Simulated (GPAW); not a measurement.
# Screening of a field by 1T-SnBr2 monolayer, part 2 of 2

Aim: the dipole that a field along the normal induces in 1T-SnBr2 monolayer.

GPAW 26.7.0; GPAW, PAW setups; layer in a repeated cell with vacuum, relaxation of atoms and in-plane cell (the session's first sound run).

So far. Step 8 (Field on): The dipole is now 0.0439 e Å, against -6.5e-4 in the run without a field. Step 9 (In a field): The dipole is now 0.0878 e Å, against -6.5e-4 in the run without a field.

## (10) Field on

Level of this step: GPAW, PAW setups; slab in vacuum (GPAW).

The input, run.py:

```python
import json
import numpy as np
from ase import Atoms
from gpaw import GPAW, PW
from gpaw.external import ConstantElectricField

slab = Atoms(
    ['Br', 'Sn', 'Br'],
    positions=[
        [2.19742, 1.26868, 9.00000],
        [-0.00000, 0.00000, 10.65738],
        [0.00000, 2.53736, 12.31475]],
    cell=[[4.39483, 0.0, 0.0], [-2.19742, 3.80604, 0.0], [0.0, 0.0, 21.3148]],
    pbc=[True, True, False])

slab.calc = GPAW(mode=PW(400), xc='PBE', kpts={'size': (9, 9, 1), 'gamma': True},
                 occupations={'name': 'fermi-dirac', 'width': 0.05}, nbands='200%',
                 convergence={'density': 1e-05}, maxiter=200,
                 poissonsolver={'dipolelayer': 'xy'},
                 external=ConstantElectricField(0.3, [0, 0, 1]),
                 symmetry={'tolerance': 1e-3}, txt='slab.txt')
result = {}
energy = slab.get_potential_energy()
fermi = slab.calc.get_fermi_level()
v = slab.calc.get_electrostatic_potential().mean((0, 1)) - fermi
n = slab.calc.get_pseudo_density().mean((0, 1))
L = slab.cell[2, 2]
z = np.arange(len(v)) * L / len(v)
low, high = slab.positions[:, 2].min(), slab.positions[:, 2].max()
below, above = np.interp([low - 6.8, high + 6.8], z, v)
slopes = [np.interp(x, z, np.gradient(v, z)) for x in (low - 6.8, high + 6.8)]
eps = np.array([[slab.calc.get_eigenvalues(k, s) for k in range(len(slab.calc.get_ibz_k_points()))]
                for s in range(slab.calc.get_number_of_spins())]) - fermi
top, bottom = eps[eps < 0].max(), eps[eps > 0].min()
dipole = slab.get_dipole_moment()[2]
print(f'energy {energy:.4f} eV, Fermi level {fermi:.4f} eV, dipole {dipole:.5f} e A')
print(f'potential 6.8 A off the faces, from the Fermi level: lower {below:.4f} eV, upper {above:.4f} eV')
print(f'slope of the potential there: lower {slopes[0]:.5f}, upper {slopes[1]:.5f} eV/A')
print(f'nearest levels on the mesh: {top:.4f} and {bottom:.4f} eV')
print('magnetic moment', round(slab.get_magnetic_moment(), 3))
result.update(energy=energy, fermi=fermi, dipole=dipole, below=below, above=above, slopes=slopes, edges=[top, bottom],
              z=z.tolist(), v=v.tolist(), n=n.tolist(), positions=slab.positions.tolist(),
              forces=slab.get_forces(apply_constraint=False).tolist(), moments=slab.get_magnetic_moments().tolist())
json.dump(result, open('result.json', 'w'))
```

Run with:

```
> OMP_NUM_THREADS=1 OPENBLAS_NUM_THREADS=1 python run.py
```

Log:

```text
energy -9.5205 eV, Fermi level -3.0117 eV, dipole 0.13171 e A
potential 6.8 A off the faces, from the Fermi level: lower 6.0938 eV, upper 4.6689 eV
slope of the potential there: lower -0.00004, upper 0.00003 eV/A
nearest levels on the mesh: -1.1311 and 1.0244 eV
magnetic moment 0.0
```

Run time: 66 s. Hardware: 1 thread of AMD EPYC 9B14 (Zen 4), shared host; peak memory 0.38 GiB.

Electrostatic potential energy of an electron (without an applied field's), less the Fermi level, planar mean against z:

z (Å), electrostatic potential energy of an electron (without an applied field's), less the Fermi level, planar mean (eV) and a bar from the least value:
```
      0.0        5.4 #############################
      0.5        6.1 ##############################
      1.0        6.1 ##############################
      1.5        6.1 ##############################
      2.0        6.1 ##############################
      2.5        6.1 ##############################
      3.0        6.1 ##############################
      3.5        6.1 ##############################
      4.0        6.1 ##############################
      4.5        6.1 ##############################
      5.0        6.1 ##############################
      5.5        6.1 ##############################
      6.0        6.1 ##############################
      6.5        6.1 ##############################
      7.0        6.0 ##############################
      7.5        5.8 #############################
      8.0        4.6 ###########################
      8.5       -0.5 #################
      9.0       -7.6 ####
      9.5       -2.9 #############
     10.0       -2.7 #############
     10.5       -9.5 
     11.0       -7.2 ####
     11.5       -2.0 ##############
     12.0       -5.9 #######
     12.5       -7.0 #####
     13.0        1.0 ####################
     13.5        3.9 ##########################
     14.0        4.5 ###########################
     14.5        4.6 ###########################
     15.0        4.7 ###########################
     15.5        4.7 ###########################
     16.0        4.7 ###########################
     16.5        4.7 ###########################
     17.0        4.7 ###########################
     17.5        4.7 ###########################
     18.0        4.7 ###########################
     18.5        4.7 ###########################
     19.0        4.7 ###########################
     19.5        4.7 ###########################
     20.0        4.7 ###########################
     20.5        4.7 ###########################
     21.0        4.8 ############################
```

The dipole is now 0.132 e Å, against -6.5e-4 in the run without a field.

## (11) The series

The members are put on one axis.

This step: induced dipole against applied field (GPAW 26.7.0).

Table of dipole along the normal by field:

| field (V/Å) | dipole along the normal (e·Å) |
| --- | --- |
| -0.200 | -0.0878 |
| -0.100 | -0.0439 |
| -0.050 | -0.0219 |
| 0.000 | -6.5e-4 |
| 0.050 | 0.0219 |
| 0.100 | 0.0439 |
| 0.200 | 0.0878 |
| 0.300 | 0.132 |

## (12) What came out

| Quantity | Value |
| --- | --- |
| work function, upper and lower face (Fermi level placed in the gap by the smearing) | 5.345 and 5.340 eV |
| ionisation energy from the upper face (highest filled level on the mesh) | 6.51 eV |
| electron affinity from the upper face (lowest empty Kohn-Sham level on the mesh) | 4.35 eV |
| dipole along the normal | -6.5e-4 e Å |
| induced dipole per field | 0.439 e Å per V/Å |
| out-of-plane polarisability per area, α/(ε0 A) | 4.75 Å |

In words: The field induces 0.439 e Å per V/Å, a polarisable thickness α/(ε0 A) of 4.75 Å beside 3.31 Å between the outermost nuclei. A perfect conductor would give the distance between its two image planes; a dielectric of thickness t gives t(1 - 1/ε). The levels nearest the Fermi level on the mesh lie 2.16 eV apart, so the slab is gapped there: the smearing puts the Fermi level inside the gap, and from either face the ionisation energy is the work function plus 1.2 eV. Both are Kohn-Sham levels on the mesh, and semilocal gaps are too small, so the affinity tends to come out too large and the ionisation energy too small. The induced dipole is linear in the field over this range. The starting lattice was a guess from atomic radii; the relaxation moved it by 24 %. The small printed dipole stands for a step of 7.0 meV from the lower to the upper face, and the probes find 5.8 meV; values this small are near the numerical noise of both. The layer's cell and atoms come from the relaxation; spin-orbit coupling and temperature are left out.

[Logs are printed without paths, hosts, clocks, repeated set-up lines and the standing remarks that a program may print on its own settings, such as how far it seeks lower states.]

[Hosts, paths, dates, database ids (printed as entryN), source tags and the programs' standing remarks are cut or masked in the printed files.]
